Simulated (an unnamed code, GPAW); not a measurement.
## A 10-layer slab of Sr(110): converging a work function

How do cutoff, mesh, smearing and the dipole layer change the work function of a 10-layer slab of Sr(110)?

Calculated with GPAW 26.7.0 and the unnamed code; unnamed-code plane waves; slab in vacuum with a dipole correction, relaxation, in the first sound run; inputs show where later runs differ.

Most raw output is cut from this account.

## Step 1: The starting structure

The cell holds 10 atoms: 10 Sr. Its edges and angles: a = 6.080 Å, b = 4.299 Å, c = 37.346 Å, α = 90.0°, β = 90.0°, γ = 90.0°. Vacuum lies along c.

## Step 2: Relaxing the atoms

Forces are removed first; all later runs use this geometry. The lowest 5 atoms are held at bulk positions and keep their forces.

Contents of input.yaml:

```yaml
crystal:
  lattice:
    - [6.08, 0.0, 0.0]
    - [0.0, 4.2992092296, 0.0]
    - [0.0, 0.0, 37.3464415333]
  atoms:
    - { symbol: Sr, position: [0.5, 0.5, 0.2409868151] }
    - { symbol: Sr, position: [0.0, 0.0, 0.2985453006] }
    - { symbol: Sr, position: [0.5, 0.5, 0.3561037862] }
    - { symbol: Sr, position: [0.0, 0.0, 0.4136622717] }
    - { symbol: Sr, position: [0.5, 0.5, 0.4712207572] }
    - { symbol: Sr, position: [0.0, 0.0, 0.5287792428] }
    - { symbol: Sr, position: [0.5, 0.5, 0.5863377283] }
    - { symbol: Sr, position: [0.0, 0.0, 0.6438962138] }
    - { symbol: Sr, position: [0.5, 0.5, 0.7014546994] }
    - { symbol: Sr, position: [0.0, 0.0, 0.7590131849] }
kpoints:
  mp_grid: { grid: [5, 7, 1] }
hamiltonian:
  xc: pbe
scf:
  occupations: { method: fermi_dirac, width: 0.1 }
efield:
  axis: 3
  dipole_correction: true
  ramp_width: 0.05
relax:
  f_tol: 0.02
  max_steps: 60
  constraints: [{ sites: [0, 1, 2, 3, 4] }]
output:
  write_potential: true
  write_density: true
  volumetric_format: npy
```

Launch:

```console
dft run input.yaml --threads 4 --pin off --max-ram 8192MiB --backend cpu --events-out ev --progress --plain --runs-dir out
```

Run time: 2.3 min. Hardware: 4 threads of Arm Neoverse N1, shared host; peak memory 1.8 GiB; 8.8 min of CPU time.

The steps of the relaxation:

| step | energy less that of the first step (eV) | largest force component (eV/Å) |
| --- | --- | --- |
| 1 | 0.0000 | 0.0713 |
| 2 | -0.0034 | 0.0498 |
| 3 | -0.0060 | 0.0052 |

The run keeps the 4 symmetry operations that it works with, so distortions that break them were not tested.

The atoms that moved most (Å):

| atom | dx | dy | dz | length |
| --- | --- | --- | --- | --- |
| Sr10 | 0.000 | 0.000 | -0.177 | 0.177 |
| Sr9 | 0.000 | 0.000 | -0.116 | 0.116 |
| Sr7 | 0.000 | 0.000 | -0.054 | 0.054 |
| Sr8 | 0.000 | 0.000 | -0.049 | 0.049 |
| Sr6 | 0.000 | 0.000 | -0.030 | 0.030 |

Final coordinates:

```
Sr
1.0
     6.08000    0.00000    0.00000
     0.00000    4.29921    0.00000
     0.00000    0.00000   37.34644
Sr
10
Direct
  0.50000 0.50000 0.24099
  0.00000 0.00000 0.29855
  0.50000 0.50000 0.35610
  0.00000 0.00000 0.41366
  0.50000 0.50000 0.47122
  0.00000 0.00000 0.52797
  0.50000 0.50000 0.58488
  0.00000 0.00000 0.64257
  0.50000 0.50000 0.69835
  0.00000 0.00000 0.75429
```

Numbers from this step:

* free energy: -35441.1247 eV
* smearing term TS: 0.4452 eV
* symmetry operations: 4
* upper work function: 2.590 eV
* lower work function: 2.591 eV
* dipole along the normal: 7.66e-5 e·Å
* dipole field: 1.42e-5 V/Å
* vacuum level above: 4.377 eV
* vacuum level below: 4.377 eV

The electrostatic potential energy of an electron (with the applied field's), less the Fermi level, planar mean oscillates, so the rows of the table below give means over windows of 2.09 Å about each position, cut where the curve ends. Its maxima inside the range that stand out by 2 % of the span (Å: eV): 10.2: -0.979, 12.2: -0.827, 14.3: -0.857, 16.6: -0.866, 18.7: -0.941, 20.8: -0.934, 22.9: -0.839, 25.1: -1.06, 27.0: -1.18. Its minima: 9.0: -8.14, 11.2: -7.81, 13.3: -7.94, 15.4: -7.86, 17.6: -7.93, 19.7: -7.96, 21.8: -7.92, 24.1: -7.90, 26.1: -7.83, 28.2: -8.09.

The electrostatic potential energy of an electron (with the applied field's), less the Fermi level, planar mean by z; means over each step:

```csv
z (Å),"electrostatic potential energy of an electron (with the applied field's), less the Fermi level, planar mean (eV)"
1.04,2.59
3.13,2.59
5.22,2.55
7.31,1.33
9.40,-4.13
11.49,-3.95
13.58,-4.00
15.67,-4.01
17.77,-4.04
19.85,-4.06
21.95,-4.03
24.03,-4.06
26.12,-4.08
28.21,-4.02
30.30,1.99
32.39,2.57
34.48,2.59
36.58,2.59
```

The valence density, planar mean oscillates, so the rows of the table below give means over windows of 2.09 Å about each position, cut where the curve ends. Its maxima inside the range that stand out by 2 % of the span (Å: e/Å³): 9.0: 0.258, 11.2: 0.266, 13.3: 0.265, 15.4: 0.265, 17.6: 0.266, 19.7: 0.266, 21.8: 0.265, 24.1: 0.266, 26.1: 0.268, 28.1: 0.259. Its minima: 10.0: 0.0772, 12.2: 0.0755, 14.3: 0.0759, 16.6: 0.0769, 18.7: 0.0790, 20.8: 0.0782, 22.9: 0.0769, 25.1: 0.0843, 27.2: 0.0840.

Valence density, planar mean against z; means over each step:

```
z (Å)  valence density, planar mean (e/Å³)
 3.13                               1.6e-5
 5.22                               6.4e-4
 7.31                               0.0248
 9.40                                0.174
11.49                                0.180
13.58                                0.180
15.67                                0.180
17.77                                0.181
19.85                                0.182
21.95                                0.181
24.03                                0.182
26.12                                0.184
28.21                                0.171
30.30                              0.00866
32.39                               3.0e-4
34.48                               7.1e-6
```

The relaxation lowered the energy of the cell by 0.00596 eV.

## Step 3: Plane waves, PBE

The work function is the vacuum plateau of the electrostatic potential less the Fermi level; a dipole layer lets the two faces have plateaus of their own.

This step: GPAW, PAW setups; slab in vacuum (GPAW 26.7.0).

Contents of run.py:

```python
import json
import numpy as np
from ase import Atoms
from gpaw import GPAW, PW

slab = Atoms(
    ['Sr', 'Sr', 'Sr', 'Sr', 'Sr', 'Sr', 'Sr', 'Sr', 'Sr', 'Sr'],
    positions=[
        [3.04000, 2.14960, 9.00000],
        [0.00000, 0.00000, 11.14960],
        [3.04000, 2.14960, 13.29921],
        [0.00000, 0.00000, 15.44881],
        [3.04000, 2.14960, 17.59842],
        [0.00000, 0.00000, 19.71784],
        [3.04000, 2.14960, 21.84314],
        [0.00000, 0.00000, 23.99774],
        [3.04000, 2.14960, 26.08089],
        [0.00000, 0.00000, 28.16993]],
    cell=[[6.08, 0.0, 0.0], [0.0, 4.29921, 0.0], [0.0, 0.0, 37.34644]],
    pbc=[True, True, False])

slab.calc = GPAW(mode=PW(400), xc='PBE', kpts={'size': (5, 7, 1), 'gamma': True},
                 occupations={'name': 'fermi-dirac', 'width': 0.1}, nbands='160%',
                 convergence={'density': 1e-05}, maxiter=200,
                 poissonsolver={'dipolelayer': 'xy'},
                 symmetry={'tolerance': 1e-3}, txt='slab.txt')
result = {}
energy = slab.get_potential_energy()
fermi = slab.calc.get_fermi_level()
v = slab.calc.get_electrostatic_potential().mean((0, 1)) - fermi
n = slab.calc.get_pseudo_density().mean((0, 1))
L = slab.cell[2, 2]
z = np.arange(len(v)) * L / len(v)
low, high = slab.positions[:, 2].min(), slab.positions[:, 2].max()
below, above = np.interp([low - 6.8, high + 6.8], z, v)
slopes = [np.interp(x, z, np.gradient(v, z)) for x in (low - 6.8, high + 6.8)]
eps = np.array([[slab.calc.get_eigenvalues(k, s) for k in range(len(slab.calc.get_ibz_k_points()))]
                for s in range(slab.calc.get_number_of_spins())]) - fermi
top, bottom = eps[eps < 0].max(), eps[eps > 0].min()
dipole = slab.get_dipole_moment()[2]
print(f'energy {energy:.4f} eV, Fermi level {fermi:.4f} eV, dipole {dipole:.5f} e A')
print(f'potential 6.8 A off the faces, from the Fermi level: lower {below:.4f} eV, upper {above:.4f} eV')
print(f'slope of the potential there: lower {slopes[0]:.5f}, upper {slopes[1]:.5f} eV/A')
print(f'nearest levels on the mesh: {top:.4f} and {bottom:.4f} eV')
print('magnetic moment', round(slab.get_magnetic_moment(), 3))
result.update(energy=energy, fermi=fermi, dipole=dipole, below=below, above=above, slopes=slopes, edges=[top, bottom],
              z=z.tolist(), v=v.tolist(), n=n.tolist(), positions=slab.positions.tolist(),
              forces=slab.get_forces(apply_constraint=False).tolist(), moments=slab.get_magnetic_moments().tolist())
json.dump(result, open('result.json', 'w'))
```

Launch:

```console
OMP_NUM_THREADS=1 OPENBLAS_NUM_THREADS=1 python run.py
```

Numbers from this step:

| Property | Result |
| --- | --- |
| dipole along the normal | -2.35e-4 e·Å |
| levels nearest the Fermi level on the mesh | -0.02050, 0.01211 eV from the Fermi level |
| upper work function | 2.595 eV |
| lower work function | 2.593 eV |

The electrostatic potential energy of an electron (without an applied field's), less the Fermi level, planar mean oscillates, so the rows of the table below give means over windows of 2.13 Å about each position, cut where the curve ends. Its maxima inside the range that stand out by 2 % of the span (Å: eV): 10.1: -0.964, 12.2: -0.835, 14.4: -0.848, 16.5: -0.839, 18.7: -0.933, 20.8: -0.929, 22.9: -0.809, 25.1: -1.04, 27.1: -1.16. Its minima: 9.0: -7.05, 11.1: -6.72, 13.3: -6.82, 15.5: -6.84, 17.6: -6.86, 19.6: -6.72, 21.9: -6.83, 24.0: -6.87, 26.0: -6.77, 28.2: -7.11.

Electrostatic potential energy of an electron (without an applied field's), less the Fermi level, planar mean against z; means over each step:

| z (Å) | electrostatic potential energy of an electron (without an applied field's), less the Fermi level, planar mean (eV) |
| --- | --- |
| 1.06 | 2.59 |
| 3.19 | 2.59 |
| 5.32 | 2.55 |
| 7.46 | 0.954 |
| 9.58 | -3.56 |
| 11.71 | -3.39 |
| 13.84 | -3.43 |
| 15.97 | -3.43 |
| 18.11 | -3.49 |
| 20.23 | -3.50 |
| 22.36 | -3.42 |
| 24.50 | -3.55 |
| 26.62 | -3.62 |
| 28.75 | -2.57 |
| 30.89 | 2.36 |
| 33.02 | 2.59 |
| 35.14 | 2.59 |

The pseudo valence density, planar mean oscillates, so the rows of the table below give means over windows of 2.13 Å about each position, cut where the curve ends. Its maxima inside the range that stand out by 2 % of the span (Å: e/Å³): 9.0: 0.302, 11.1: 0.309, 13.2: 0.306, 15.4: 0.304, 17.5: 0.302, 19.6: 0.304, 21.8: 0.305, 23.9: 0.302, 26.0: 0.311, 28.2: 0.304. Its minima: 10.0: 0.0757, 12.2: 0.0759, 14.3: 0.0769, 16.4: 0.0778, 18.6: 0.0812, 20.7: 0.0797, 22.8: 0.0772, 25.0: 0.0836, 27.1: 0.0822.

Table of pseudo valence density, planar mean by z; means over each step:

| z (Å) | pseudo valence density, planar mean (e/Å³) |
| --- | --- |
| 3.19 | 1.9e-5 |
| 5.32 | 7.8e-4 |
| 7.46 | 0.0344 |
| 9.58 | 0.175 |
| 11.71 | 0.179 |
| 13.84 | 0.178 |
| 15.97 | 0.178 |
| 18.11 | 0.180 |
| 20.23 | 0.180 |
| 22.36 | 0.178 |
| 24.50 | 0.183 |
| 26.62 | 0.184 |
| 28.75 | 0.143 |
| 30.89 | 0.00346 |
| 33.02 | 1.1e-4 |
| 35.14 | 2.2e-6 |

Force by atom:

```
atom  x (eV/Å)  y (eV/Å)  z (eV/Å)    size
 Sr1    0.0000    0.0000    0.0643  0.0643
 Sr2    0.0000    0.0000    0.0184  0.0184
 Sr3    0.0000    0.0000   -0.0632  0.0632
 Sr4    0.0000    0.0000   -0.0053  0.0053
 Sr5    0.0000    0.0000   -0.0288  0.0288
 Sr6    0.0000    0.0000    0.0017  0.0017
 Sr7    0.0000    0.0000    0.0014  0.0014
 Sr8    0.0000    0.0000   -0.0064  0.0064
 Sr9    0.0000    0.0000    0.0028  0.0028
Sr10    0.0000    0.0000    0.0133  0.0133
```

The potential is flat to 1.7e-4 eV/Å where it is read, so the vacuum is wide enough. The geometry is the other program's minimum; here the largest force on a free atom is 0.013 eV/Å.

## Step 4: Cutoff 200

The cutoff limits how sharply the smooth valence waves can vary, which tells mostly near the atoms.

run.py, as its differences from that of step 3:

```diff
@@ -21,3 +21,3 @@
 
-slab.calc = GPAW(mode=PW(400), xc='PBE', kpts={'size': (5, 7, 1), 'gamma': True},
+slab.calc = GPAW(mode=PW(200), xc='PBE', kpts={'size': (5, 7, 1), 'gamma': True},
                  occupations={'name': 'fermi-dirac', 'width': 0.1}, nbands='160%',
```

The run finished. A setting was moved off its sound value on purpose, so it serves as a test and not as the result.

The fault put into the input: a cutoff under that of the base run: the energy of the cell lies 2.7 eV from the base value (ecut = 200).

Side by side:

| quantity | this run | sound run | difference |
| --- | --- | --- | --- |
| upper work function (eV) | 2.5975 | 2.5947 | 0.00283 |
| lower work function (eV) | 2.5952 | 2.5927 | 0.00253 |

## Step 5: Cutoff 300

run.py, as its differences from that of step 4:

```diff
@@ -21,3 +21,3 @@
 
-slab.calc = GPAW(mode=PW(200), xc='PBE', kpts={'size': (5, 7, 1), 'gamma': True},
+slab.calc = GPAW(mode=PW(300), xc='PBE', kpts={'size': (5, 7, 1), 'gamma': True},
                  occupations={'name': 'fermi-dirac', 'width': 0.1}, nbands='160%',
```

The run finished. A setting was moved off its sound value on purpose, so it serves as a test and not as the result.

The fault put into the input: a cutoff under that of the base run: the energy of the cell lies 0.29 eV from the base value (ecut = 300).

Side by side:

| quantity | this run | sound run | difference |
| --- | --- | --- | --- |
| upper work function (eV) | 2.5954 | 2.5947 | 7.2e-4 |
| lower work function (eV) | 2.5927 | 2.5927 | 4.7e-5 |

## Step 6: Cutoff 700: ecut = 700

run.py, as its differences from that of step 5:

```diff
@@ -21,3 +21,3 @@
 
-slab.calc = GPAW(mode=PW(300), xc='PBE', kpts={'size': (5, 7, 1), 'gamma': True},
+slab.calc = GPAW(mode=PW(700), xc='PBE', kpts={'size': (5, 7, 1), 'gamma': True},
                  occupations={'name': 'fermi-dirac', 'width': 0.1}, nbands='160%',
```

Numbers from this step:

```yaml
dipole_along_the_normal: -2.64e-4 e·Å
levels_nearest_the_fermi_level_on_the_mesh: -0.02049, 0.01202 eV from the Fermi level
```

The electrostatic potential energy of an electron (without an applied field's), less the Fermi level, planar mean oscillates, so the rows of the table below give means over windows of 2.1 Å about each position, cut where the curve ends. Its maxima inside the range that stand out by 2 % of the span (Å: eV): 10.1: -0.957, 12.2: -0.815, 14.3: -0.865, 16.6: -0.854, 18.7: -0.934, 20.9: -0.961, 23.0: -0.814, 25.1: -1.04, 27.1: -1.16. Its minima: 8.9: -7.01, 11.1: -6.77, 13.3: -6.85, 15.5: -6.82, 17.6: -6.85, 19.7: -6.84, 21.8: -6.79, 24.0: -6.84, 26.1: -6.81, 28.2: -7.12.

Table of electrostatic potential energy of an electron (without an applied field's), less the Fermi level, planar mean by z; means over each step:

z (Å), electrostatic potential energy of an electron (without an applied field's), less the Fermi level, planar mean (eV) and a bar from the least value:
```
     1.05       2.59 ##############################
     3.15       2.59 ##############################
     5.25       2.55 ##############################
     7.35       1.25 #######################
     9.45      -3.59 
    11.55      -3.41 #
    13.65      -3.47 #
    15.75      -3.47 #
    17.85      -3.51 
    19.95      -3.52 
    22.05      -3.48 #
    24.15      -3.53 
    26.25      -3.56 
    28.35      -3.35 #
    30.45       2.12 ############################
    32.55       2.58 ##############################
    34.65       2.59 ##############################
    36.75       2.59 ##############################
```

The pseudo valence density, planar mean oscillates, so the rows of the table below give means over windows of 2.18 Å about each position, cut where the curve ends. Its maxima inside the range that stand out by 2 % of the span (Å: e/Å³): 9.0: 0.303, 11.2: 0.309, 13.2: 0.305, 15.4: 0.309, 17.6: 0.310, 19.8: 0.309, 21.8: 0.307, 24.0: 0.310, 26.1: 0.310, 28.2: 0.304. Its minima: 10.1: 0.0761, 12.3: 0.0763, 14.3: 0.0760, 16.5: 0.0752, 18.7: 0.0782, 20.9: 0.0792, 22.9: 0.0754, 25.1: 0.0818, 27.1: 0.0830.

Table of pseudo valence density, planar mean by z; means over each step:

```
z (Å)  pseudo valence density, planar mean (e/Å³)
 3.27                                      2.2e-5
 5.45                                      9.7e-4
 7.63                                      0.0519
 9.81                                       0.177
11.99                                       0.179
14.17                                       0.179
16.35                                       0.179
18.53                                       0.184
20.71                                       0.183
22.89                                       0.179
25.07                                       0.189
27.25                                       0.186
29.43                                      0.0650
31.61                                     0.00115
33.79                                      2.7e-5
```

Force by atom:

| atom | x (eV/Å) | y (eV/Å) | z (eV/Å) | size |
| --- | --- | --- | --- | --- |
| Sr1 | 0.0000 | 0.0000 | 0.0635 | 0.0635 |
| Sr2 | 0.0000 | 0.0000 | 0.0186 | 0.0186 |
| Sr3 | 0.0000 | 0.0000 | -0.0625 | 0.0625 |
| Sr4 | 0.0000 | 0.0000 | -0.0048 | 0.0048 |
| Sr5 | 0.0000 | 0.0000 | -0.0287 | 0.0287 |
| Sr6 | 0.0000 | 0.0000 | 0.0014 | 0.0014 |
| Sr7 | 0.0000 | 0.0000 | 0.0012 | 0.0012 |
| Sr8 | 0.0000 | 0.0000 | -0.0063 | 0.0063 |
| Sr9 | 0.0000 | 0.0000 | 0.0030 | 0.0030 |
| Sr10 | 0.0000 | 0.0000 | 0.0137 | 0.0137 |

The upper face's work function is 2.595 eV, against 2.595 eV in the first plane-wave PBE run at this geometry.

## Step 7: K mesh 2×2

The mesh in the plane samples the bands: a metal's Fermi level needs it dense, and band edges must lie on it.

run.py, as its differences from that of step 6:

```diff
@@ -21,3 +21,3 @@
 
-slab.calc = GPAW(mode=PW(700), xc='PBE', kpts={'size': (5, 7, 1), 'gamma': True},
+slab.calc = GPAW(mode=PW(400), xc='PBE', kpts={'size': (2, 2, 1), 'gamma': True},
                  occupations={'name': 'fermi-dirac', 'width': 0.1}, nbands='160%',
```

The run finished with changed settings (kpts = [2, 2]); it serves as a test.

The two runs compared:

```csv
quantity,this run,sound run,difference
upper work function (eV),2.4812,2.5947,-0.113
lower work function (eV),2.4795,2.5927,-0.113
```

The two runs differ clearly in the upper work function: 2.48 eV against 2.59 eV.

## Step 8: K mesh 3×4

run.py, as its differences from that of step 7:

```diff
@@ -21,3 +21,3 @@
 
-slab.calc = GPAW(mode=PW(400), xc='PBE', kpts={'size': (2, 2, 1), 'gamma': True},
+slab.calc = GPAW(mode=PW(400), xc='PBE', kpts={'size': (3, 4, 1), 'gamma': True},
                  occupations={'name': 'fermi-dirac', 'width': 0.1}, nbands='160%',
```

The run finished with changed settings (kpts = [3, 4]); it serves as a test.

Side by side:

```
                quantity  this run  sound run  difference
upper work function (eV)    2.5981     2.5947     0.00343
lower work function (eV)    2.5966     2.5927     0.00392
```

## Step 9: K mesh 8×10: kpts = [8, 10]

run.py, as its differences from that of step 8:

```diff
@@ -21,3 +21,3 @@
 
-slab.calc = GPAW(mode=PW(400), xc='PBE', kpts={'size': (3, 4, 1), 'gamma': True},
+slab.calc = GPAW(mode=PW(400), xc='PBE', kpts={'size': (8, 10, 1), 'gamma': True},
                  occupations={'name': 'fermi-dirac', 'width': 0.1}, nbands='160%',
```

This step gave:

| Quantity | Value |
| --- | --- |
| dipole along the normal | -2.22e-4 e·Å |
| levels nearest the Fermi level on the mesh | -0.001524, 3.46e-4 eV from the Fermi level |
| upper work function | 2.596 eV |
| lower work function | 2.594 eV |

The electrostatic potential energy of an electron (without an applied field's), less the Fermi level, planar mean oscillates, so the rows of the table below give means over windows of 2.13 Å about each position, cut where the curve ends. Its maxima inside the range that stand out by 2 % of the span (Å: eV): 10.1: -0.964, 12.2: -0.836, 14.4: -0.847, 16.5: -0.838, 18.7: -0.934, 20.8: -0.928, 22.9: -0.808, 25.1: -1.04, 27.1: -1.16. Its minima: 9.0: -7.05, 11.1: -6.72, 13.3: -6.82, 15.5: -6.83, 17.6: -6.85, 19.6: -6.72, 21.9: -6.83, 24.0: -6.87, 26.0: -6.77, 28.2: -7.11.

Table of electrostatic potential energy of an electron (without an applied field's), less the Fermi level, planar mean by z; means over each step:

```csv
z (Å),"electrostatic potential energy of an electron (without an applied field's), less the Fermi level, planar mean (eV)"
1.06,2.59
3.19,2.59
5.32,2.55
7.46,0.954
9.58,-3.56
11.71,-3.39
13.84,-3.43
15.97,-3.43
18.11,-3.49
20.23,-3.49
22.36,-3.42
24.50,-3.55
26.62,-3.62
28.75,-2.57
30.89,2.36
33.02,2.59
35.14,2.60
```

The upper face's work function is 2.596 eV, against 2.595 eV in the first plane-wave PBE run at this geometry.

(Continued in part 2 of 2.)

[Logs are printed without paths, hosts, clocks, repeated set-up lines and the standing remarks that a program may print on its own settings, such as how far it seeks lower states.]

[Hosts, paths, dates, database ids (printed as entryN), source tags and the programs' standing remarks are cut or masked in the printed files.]
